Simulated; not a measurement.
# Simulated STM of Y2CF2 MXene, 2 layers, AB, part 2 of 3

Wanted: filled- and empty-state images of Y2CF2 MXene, 2 layers, AB.

Plane-wave DFT, r2SCAN-D4, built-in PAW (the session's first sound run).

So far. Step 2 (Relaxation): The lattice constant a goes from 3.478 to 3.559 Å.

## Step 3: Band densities for the images

This step: plane-wave DFT, r2SCAN-D4, built-in PAW; Tersoff-Hamann images.

In the Tersoff-Hamann model the current follows the density of the states between the Fermi level and the bias, at the tip's place. That density is a faint tail, so the mesh is dense, empty bands are added and converged tightly, and narrow windows give the spectrum.

The cell differs from the one that the last finished run ended in (c 56.010 → 30.197 Å).

input.yaml

```yaml
crystal:
  lattice:
    - [3.5593135031, 0.0, 0.0]
    - [-1.7796567516, 3.0824559138, 0.0]
    - [0.0, 0.0, 30.1972645959]
  atoms:
    - { symbol: F, position: [0.3333333333, 0.6666666667, 0.2814824493] }
    - { symbol: "Y", position: [0.6666666667, 0.3333333333, 0.3197580987] }
    - { symbol: C, position: [0.0, 0.0, 0.3651477571] }
    - { symbol: "Y", position: [0.3333333333, 0.6666666667, 0.4105339619] }
    - { symbol: F, position: [0.6666666667, 0.3333333333, 0.4486795415] }
    - { symbol: F, position: [0.6666666667, 0.3333333333, 0.5513204585] }
    - { symbol: "Y", position: [0.0, 0.0, 0.5894660381] }
    - { symbol: C, position: [0.3333333333, 0.6666666667, 0.6348522429] }
    - { symbol: "Y", position: [0.6666666667, 0.3333333333, 0.6802419013] }
    - { symbol: F, position: [0.0, 0.0, 0.7185175507] }
kpoints:
  mp_grid: { grid: [18, 18, 1] }
hamiltonian:
  xc: r2scan
  dispersion: d4
scf:
  occupations: { method: fermi_dirac, width: 0.05 }
  convergence: { dr2_threshold: 1.0e-09 }
  n_extra_bands: 18
efield:
  axis: 3
  dipole_correction: true
  ramp_position: 0.97
  ramp_width: 0.06
output:
  band_densities:
    - { e_range: [-1.0, 0] }
    - { e_range: [-1.5, 0] }
    - { e_range: [-2.5, 0] }
    - { e_range: [0, 1.0] }
    - { e_range: [0, 1.5] }
    - { e_range: [0, 2.5] }
    - { e_range: [-3.0, -2.8] }
    - { e_range: [-2.8, -2.6] }
    - { e_range: [-2.6, -2.4] }
    - { e_range: [-2.4, -2.2] }
    - { e_range: [-2.2, -2.0] }
    - { e_range: [-2.0, -1.8] }
    - { e_range: [-1.8, -1.6] }
    - { e_range: [-1.6, -1.4] }
    - { e_range: [-1.4, -1.2] }
    - { e_range: [-1.2, -1.0] }
    - { e_range: [-1.0, -0.8] }
    - { e_range: [-0.8, -0.6] }
    - { e_range: [-0.6, -0.4] }
    - { e_range: [-0.4, -0.2] }
    - { e_range: [-0.2, 0.0] }
    - { e_range: [0.0, 0.2] }
    - { e_range: [0.2, 0.4] }
    - { e_range: [0.4, 0.6] }
    - { e_range: [0.6, 0.8] }
    - { e_range: [0.8, 1.0] }
    - { e_range: [1.0, 1.2] }
    - { e_range: [1.2, 1.4] }
    - { e_range: [1.4, 1.6] }
    - { e_range: [1.6, 1.8] }
    - { e_range: [1.8, 2.0] }
    - { e_range: [2.0, 2.2] }
    - { e_range: [2.2, 2.4] }
    - { e_range: [2.4, 2.6] }
    - { e_range: [2.6, 2.8] }
    - { e_range: [2.8, 3.0] }
  band_residual_tolerance: 0.0001
  dos: { projected: true, e_range: [-5, 4] }
  write_potential: true
  write_density: true
  volumetric_format: npy
basis:
  ecutwfc: "600 eV"
```

Command:

```sh
$ dft run input.yaml --threads 4 --pin off --max-ram 6144MiB --backend cpu --events-out ev --progress --plain --runs-dir out
```

Numbers of over 12 decimals in the logs are rounded to 6 here.

The program printed:

```text
[...]
Crystal: 10 atoms, lattice volume = 331.307 Å³
Basis set: ecut = 600 eV, 10999 PW (Γ), exchange–correlation on 120×120×972 points (64 copies of the dense FFT grid, shifted against one another)
Bands: 58, of which v1, the nominal top of the filled ones, is band 40 counted from 1 (39 counted from 0)
Symmetry: 6 space group operations
k-points: 37 of 324 (time reversal used)
[...]
SCF iter   1: F=—  HF=-19196.238258 eV  |F-HF|=—  |Δ(HF+E_count)|=         —  Δρ=7.13e-3  dr2=1.68e-1  dr2_τ=3.68e-1  ethr=1.77e-3  p=0.000 e·Å  D=1.31e-13 V/Å  ΔV_dip=-0.00 eV  dr2_dipole=7.48e-9  V_vac-E_F(+/−)=3.22/3.22 eV  ⟨swp⟩=6.4  Hψ=9328  notcnv=0  defer=144
efield: sawtooth ramp at fractional position 0.9700 (set: `efield.ramp_position`, or a place that a band, a saddle search or an elastic batch's reference lends), width 0.0600; the density the first Hamiltonian is built on has a dipole p = 0.000 e·Å; the dipole correction subtracts the counter field D = 1.31e-13 V/Å, which shifts the + side's vacuum level by -0.00 eV against the − side's; the planar-averaged density in the ramp window peaks in size at 1.9e-5 e/Å³
[...]
SCF iter   2: F=—  HF=-19196.473446 eV  |F-HF|=—  |Δ(HF+E_count)|=   2.35e-1  Δρ=3.58e-3  dr2=2.07e-2  dr2_τ=3.87e-3  ethr=2.09e-4  p=-0.000 e·Å  D=-2.55e-5 V/Å  ΔV_dip=0.00 eV  dr2_dipole=1.56e-8  V_vac-E_F(+/−)=3.36/3.36 eV  ⟨swp⟩=2.8  Hψ=4175  notcnv=0  defer=392
[...]
SCF iter  13: F=-19196.476233 eV  HF=-19196.476233 eV  |F-HF|=2.76e-10  |Δ(HF+E_count)|=  1.35e-10  Δρ=1.21e-7  dr2=2.52e-10  dr2_τ=3.23e-12  ethr=1.00e-12  p=-0.000 e·Å  D=-1.18e-6 V/Å  ΔV_dip=0.00 eV  dr2_dipole=7.82e-11  V_vac-E_F(+/−)=3.45/3.45 eV  ⟨swp⟩=6.2  Hψ=6216  notcnv=0
SCF 1 converged in 13 iterations: F = -19196.476233 eV  dr2 = 2.52e-10
[...]
SCF converged after 13 iterations
[...]
Free energy (F): -19196.476233 eV
[...]
Internal energy: -19196.476233 eV  (E = F + TS)
E sigma→0 (E₀):  -19196.476233 eV
Entropy (-TS):   -0.000000 eV (-0.000 meV/atom)
Fermi energy:    2.974580 eV
Dipole field:    D = 0.000008 V/Å  (p = 0.000015 e·Å, saw-weighted, corrected)
Work function:   Φ+ = 3.4484 eV   Φ− = 3.4487 eV
Levels:          The Fermi level and band energies are counted from a zero that moves with the ramp; work functions are not
[...]
--- Band table (eV; the first three rows and the last of 37) ---
  k-point 0: bands = [... 36 lower, 2.2430, 2.2430, 2.2450, 2.2450, 4.9300, 5.5045, 5.5179, 5.7487, ... 14 higher]
  k-point 1: bands = [... 36 lower, 2.1407, 2.1498, 2.2305, 2.2324, 4.9734, 5.4942, 5.4968, 5.6955, ... 14 higher]
  k-point 2: bands = [... 36 lower, 1.8857, 1.9067, 2.1978, 2.1996, 5.0316, 5.2969, 5.3840, 5.7002, ... 14 higher]
  k-point 36: bands = [... 36 lower, 1.0122, 1.0148, 1.5888, 1.5889, 5.5110, 5.5110, 6.5518, 6.5518, ... 14 higher]
--- Band densities, each state counted as filled ---
  window                                       electrons  max residual (eV)  cut levels
  e_range: [-1, 0]                              1.728395             7.2e-7           1
  e_range: [-1.5, 0]                            5.975309             7.7e-7           0
  e_range: [-2.5, 0]                           12.000000             7.7e-7           0
  e_range: [0, 1]                               0.481481             4.7e-6           0
  e_range: [0, 1.5]                             1.444444             2.3e-5           0
  e_range: [0, 2.5]                             4.413580             3.2e-5           0
  e_range: [-3, -2.8]                           0.000000                  -           0
  e_range: [-2.8, -2.6]                         0.000000                  -           0
  e_range: [-2.6, -2.4]                         0.000000                  -           0
  e_range: [-2.4, -2.2]                         1.049383             7.6e-7           0
  e_range: [-2.2, -2]                           1.814815             6.8e-7           0
  e_range: [-2, -1.8]                           1.160494             7.4e-7           0
  e_range: [-1.8, -1.6]                         1.111111             6.9e-7           0
  e_range: [-1.6, -1.4]                         2.333333             6.3e-7           0
  e_range: [-1.4, -1.2]                         1.802469             7.7e-7           0
  e_range: [-1.2, -1]                           1.000000             6.5e-7           1
  e_range: [-1, -0.8]                           1.481481             6.3e-7           1
  e_range: [-0.8, -0.6]                         0.246914             7.2e-7           0
  e_range: [-0.6, -0.4]                         0.000000                  -           0
  e_range: [-0.4, -0.2]                         0.000000                  -           0
  e_range: [-0.2, 0]                            0.000000                  -           0
  e_range: [0, 0.2]                             0.000000                  -           0
  e_range: [0.2, 0.4]                           0.000000                  -           0
  e_range: [0.4, 0.6]                           0.000000                  -           0
  e_range: [0.6, 0.8]                           0.111111             4.7e-6           0
  e_range: [0.8, 1]                             0.370370             3.4e-6           0
  e_range: [1, 1.2]                             0.444444             1.2e-5           0
  e_range: [1.2, 1.4]                           0.370370             2.3e-5           0
  e_range: [1.4, 1.6]                           0.444444             1.6e-5           0
  e_range: [1.6, 1.8]                           0.518519             3.0e-5           0
  e_range: [1.8, 2]                             0.524691             7.6e-6           0
  e_range: [2, 2.2]                             0.703704             2.2e-5           0
  e_range: [2.2, 2.4]                           0.592593             1.6e-5           0
  e_range: [2.4, 2.6]                           0.777778             3.2e-5           0
  e_range: [2.6, 2.8]                           0.802469             3.3e-5           0
  e_range: [2.8, 3]                             1.160494             2.6e-5           0
```

The job ended after 75 s (4 threads of Arm Neoverse V2, shared host; peak memory 2.4 GiB; 4.9 min of CPU time).

This step gave:

```yaml
dipole_along_the_normal: 1.48e-5 e·Å
decay_constant_at_minus_1_v: 1.097 Å⁻¹
decay_constant_at_minus_1p5_v: 1.157 Å⁻¹
decay_constant_at_minus_2p5_v: 1.231 Å⁻¹
decay_constant_at_plus_1_v: 1.328 Å⁻¹
decay_constant_at_plus_1p5_v: 1.192 Å⁻¹
```

Tip height over the top atom over a1 and a2. Constant current at the density 1.789e-06 e/Å^3, sample bias -1.5 V.

Ten even steps from '_' (2.949 Å) to '@' (3.048 Å), each cell a mean:
```
________..::::----==++++++******++++++====----::....________
____......::----====++++++++++++++++====----::::....________
......::::::----======++++++++++++====------::::......______
::::::::------========++++++++========------::::::..........
::----------============++============--------::::::::::::::
----======================================------------------
============================================================
++++++++++++================++++++++++++++++++++++++++++++++
**++++++++++++==========++++++++++++************************
****++++++++==========++++++++********####################**
****++++++============++++++******####%%%%%%%%%%%%%%%%######
****++++==============++++****####%%%%%%@@@@@@@@%%%%%%%%####
**++++==============++++++**####%%%%@@@@@@@@@@@@@@%%%%####**
++++====--------====++++****##%%%%@@@@@@@@@@@@@@@@%%%%##****
====------------====++++**####%%%%@@@@@@@@@@@@@@%%%%##****++
==----::::::------==++++**##%%%%@@@@@@@@@@@@@@%%%%##****++==
--::::::::::::----==++++**##%%%%@@@@@@@@@@@@%%%%##**++++==--
::..........::::--==++++**##%%%%%%@@@@@@%%%%####**++====--::
....__......::::--==++++**####%%%%%%%%%%%%##****++==----::..
________....::::--==++++**################**++++==--::::..__
________....::::--==++++****##########****++====--::....____
________....::----==++++**************++++====--::....______
```
Columns: a1 from 0 to 0.967; rows upwards: a2 from 0 to 0.967.

Tip height over the top atom over a1 and a2. Constant current at the density 2.885e-07 e/Å^3, sample bias -1 V.

Values in Å, 12 rows by 16 columns, each cell a mean:
```
2.92 2.94 2.96 2.98 3.00 3.01 3.02 3.02 3.02 3.02 3.01 2.99 2.97 2.95 2.93 2.92
2.95 2.96 2.98 3.00 3.01 3.02 3.03 3.03 3.02 3.02 3.00 2.99 2.97 2.95 2.94 2.94
2.98 2.99 3.01 3.02 3.02 3.03 3.03 3.03 3.02 3.02 3.00 2.99 2.98 2.96 2.96 2.96
3.00 3.01 3.02 3.02 3.03 3.03 3.03 3.03 3.02 3.02 3.01 3.00 2.99 2.98 2.98 2.99
3.02 3.02 3.03 3.03 3.03 3.03 3.03 3.03 3.02 3.02 3.01 3.00 3.00 3.00 3.00 3.01
3.02 3.02 3.03 3.03 3.03 3.03 3.03 3.02 3.02 3.02 3.01 3.01 3.01 3.01 3.01 3.02
3.02 3.02 3.02 3.02 3.02 3.02 3.02 3.02 3.02 3.02 3.02 3.02 3.02 3.02 3.02 3.02
3.01 3.01 3.00 3.00 3.00 3.01 3.01 3.01 3.02 3.02 3.02 3.02 3.02 3.02 3.01 3.01
2.99 2.98 2.98 2.98 2.99 2.99 3.00 3.01 3.01 3.02 3.02 3.02 3.01 3.01 3.00 2.99
2.96 2.95 2.96 2.96 2.97 2.99 3.00 3.01 3.02 3.02 3.02 3.01 3.00 2.99 2.98 2.97
2.93 2.93 2.94 2.95 2.97 2.99 3.00 3.01 3.02 3.02 3.01 3.00 2.99 2.98 2.96 2.94
2.91 2.92 2.94 2.96 2.98 3.00 3.01 3.02 3.02 3.02 3.01 3.00 2.98 2.96 2.94 2.92
```
Columns: a1 from 0 to 0.967; rows upwards: a2 from 0 to 0.967.

Tip height over the top atom over a1 and a2. Constant current at the density 6.539e-06 e/Å^3, sample bias -2.5 V.

Ten even steps from '_' (2.94 Å) to '@' (3.08 Å), each cell a mean:
```
@@@@@@%%%%##**++++==--::::......::::::--==++**####%%@@@@@@@@
@@@@%%%%##****++==--::::..........::----==++**####%%@@@@@@@@
%%%%%%##**++++==--::..............::--====++**####%%%%@@@@@@
####****++==----::....________....::--====++**####%%%%%%%%%%
****++++==--::::....__________....::--====++****############
++++==----::....______________....::----==++++**************
====--::::....________________....::----====++++++++++++++++
----::::....__________________....::------======++++++======
::::......__________________......::::------==========------
::........________________......::::::::----------------::::
::..............................::::::::::--------::::::::::
::::::::::::::::::::::::::::::::::::::::::::::::::::::::::::
::::::::::::::::::::::::::::::::::::::::::::::::::::::::::::
----------====------------::::::::::::::::::::::::::::::::--
======++++++++++========------::::::::::::::::::::::------==
++++**********++++++======----::::::::::::::::::------====++
****########******++++====----::::::::::::::::----====++++**
##%%%%%%%%######****++====----::::::::::::------==++++****##
%%%%%%%%%%%%####****++====----::::::::::----====++++**####%%
@@@@@@@@@@%%%%##****++==----::::::::::::----==++****##%%%%@@
@@@@@@@@@@%%####**++====--::::::::::::----==++****##%%%%@@@@
@@@@@@@@%%%%##**++++==--::::::::::::::--====++**##%%%%@@@@@@
```
Columns: a1 from 0 to 0.967; rows upwards: a2 from 0 to 0.967.

Tip height over the top atom over a1 and a2. Constant current at the density 4.769e-08 e/Å^3, sample bias -2.5 V.

Values in Å, 12 rows by 16 columns, each cell a mean:
```
5.012 5.011 5.008 5.005 5.001 4.999 4.996 4.995 4.995 4.997 5.000 5.003 5.006 5.009 5.012 5.013
5.010 5.007 5.004 5.001 4.998 4.996 4.994 4.994 4.995 4.997 5.000 5.003 5.007 5.009 5.010 5.011
5.005 5.003 5.000 4.997 4.995 4.993 4.993 4.993 4.995 4.997 5.000 5.003 5.005 5.007 5.007 5.007
5.001 4.999 4.997 4.994 4.993 4.992 4.992 4.993 4.995 4.997 5.000 5.002 5.003 5.004 5.004 5.003
4.997 4.996 4.994 4.993 4.992 4.992 4.993 4.994 4.995 4.997 4.998 4.999 5.000 5.000 5.000 4.999
4.995 4.995 4.994 4.994 4.994 4.994 4.994 4.995 4.995 4.996 4.997 4.997 4.997 4.997 4.997 4.996
4.996 4.997 4.997 4.997 4.997 4.997 4.996 4.996 4.996 4.996 4.995 4.995 4.995 4.995 4.996 4.996
4.999 5.000 5.000 5.000 5.000 4.999 4.998 4.997 4.996 4.995 4.995 4.995 4.995 4.996 4.997 4.998
5.003 5.005 5.005 5.004 5.003 5.002 5.000 4.998 4.997 4.995 4.995 4.995 4.997 4.998 5.000 5.002
5.008 5.009 5.008 5.007 5.005 5.003 5.000 4.998 4.996 4.995 4.995 4.997 4.999 5.001 5.004 5.006
5.011 5.012 5.010 5.008 5.006 5.003 5.000 4.997 4.996 4.996 4.997 4.999 5.002 5.005 5.008 5.010
5.013 5.012 5.010 5.007 5.004 5.001 4.998 4.996 4.996 4.996 4.998 5.001 5.004 5.008 5.010 5.012
```
Columns: a1 from 0 to 0.967; rows upwards: a2 from 0 to 0.967.

Density over a1 and a2. Constant height 5 Å over the top atom, sample bias -1.5 V.

Ten even steps from '0' (1.71 × 1e-8 e/Å³) to '9' (1.78 × 1e-8 e/Å³), each cell a mean:
```
000112345567788877765443211000
001123445677788877665432211000
112234456677888777655432211101
223345567778888776654433221112
334456677888888776655443322223
455566778888888776655544333334
566677788888888777666555444455
677778888888888777766666555666
777888888888888877777777777777
888888888888888888787777777777
888887777778888888888888888888
877777777777778888999999998888
777666666677778889999999998887
666655556666778899999999998877
555444455566778899999999988766
444333444556778899999998877655
333223334456678899999988766544
222122233456678899999887655433
111111233456778889988776544322
000011233456778888887665432211
000011234456778888877654322100
000012234566778888776543321000
```
Columns: a1 from 0 to 0.967; rows upwards: a2 from 0 to 0.967.

Table of local density of states 4 A over the top atom by energy, zero at the Fermi level of the run, which the smearing sets inside the gap; values in e/(Å³ eV):

```
energy (eV)  mean over the cell  over F (atom 10)  over Y (atom 9)  over C (atom 8)
      -2.90                   0                 0                0                0
      -2.70                   0                 0                0                0
      -2.30              1.8e-7            2.3e-7           1.5e-7           1.5e-7
      -2.10              6.5e-7            7.5e-7           6.1e-7           5.9e-7
      -1.70              2.4e-7            2.8e-7           2.3e-7           2.2e-7
      -1.50              2.9e-7            2.9e-7           2.9e-7           2.8e-7
      -1.10              2.3e-7            2.1e-7           2.4e-7           2.4e-7
      -0.90              1.6e-7            1.5e-7           1.6e-7           1.6e-7
      -0.50                   0                 0                0                0
      -0.30                   0                 0                0                0
      -0.10                   0                 0                0                0
       0.30                   0                 0                0                0
       0.50                   0                 0                0                0
       0.90              5.3e-8            7.1e-9           1.5e-7           1.8e-8
       1.10              7.2e-8            1.5e-8           1.9e-7           2.4e-8
       1.50              2.6e-7            1.8e-7           3.7e-7           2.4e-7
       1.70              4.5e-7            3.6e-7           5.5e-7           4.7e-7
       2.10              5.6e-6            5.3e-6           5.7e-6           5.9e-6
       2.30              6.0e-5            5.9e-5           6.0e-5           6.1e-5
       2.70             0.00105           0.00104          0.00105          0.00105
       2.90             0.00182           0.00180          0.00183          0.00182
```

States from 0 to 1.5 eV. Planar mean of the window's density against height over the top atom:

```
height over the top atom (Å)  planar mean of the window's density (e/Å³)
                        1.50                                      6.7e-5
                        1.75                                      2.9e-5
                        2.00                                      1.3e-5
                        2.25                                      6.0e-6
                        2.50                                      2.8e-6
                        2.75                                      1.4e-6
                        3.00                                      6.7e-7
                        3.25                                      3.4e-7
                        3.50                                      1.8e-7
                        3.75                                      9.7e-8
                        4.00                                      5.3e-8
                        4.25                                      3.0e-8
                        4.50                                      1.7e-8
                        4.75                                      9.7e-9
                        5.00                                      5.6e-9
                        5.25                                      3.3e-9
                        5.50                                      1.9e-9
                        5.75                                      1.1e-9
                        6.00                                     6.8e-10
                        6.25                                     4.1e-10
                        6.50                                     2.5e-10
                        6.75                                     1.5e-10
                        7.00                                     8.9e-11
```

Projected DOS per atom over height of the atomic layer and energy from the Fermi level. Layers: F Y C Y F F Y C Y F from below.

Ten even steps from '_' (0.00 states/eV) to '@' (3.22 states/eV), each cell a mean:
```
__--__--____--__--__
__--__--____--__--__
__--__--____--__--__
__::__::____::__::__
__..__::____::__..__
__..__..____..__..__
__..__..____..__..__
__..__..____..__..__
____________________
____________________
____________________
____::________::____
__..++..____..++..__
__--@@--____--@@--__
__::++::____::++::__
__..::..____..::..__
____________________
____________________
____________________
____________________
____________________
____________________
```
Columns: height of the atomic layer (Å) from 8.5 to 21.7 (not evenly spaced); rows upwards: energy from the Fermi level (eV) from -4.97 to 3.92.

(Continued in part 3 of 3.)

[Logs are printed without paths, hosts, clocks, repeated set-up lines and the standing remarks that a program may print on its own settings, such as how far it seeks lower states.]

[Hosts, paths, dates, database ids (printed as entryN), source tags and the programs' standing remarks are cut or masked in the printed files.]
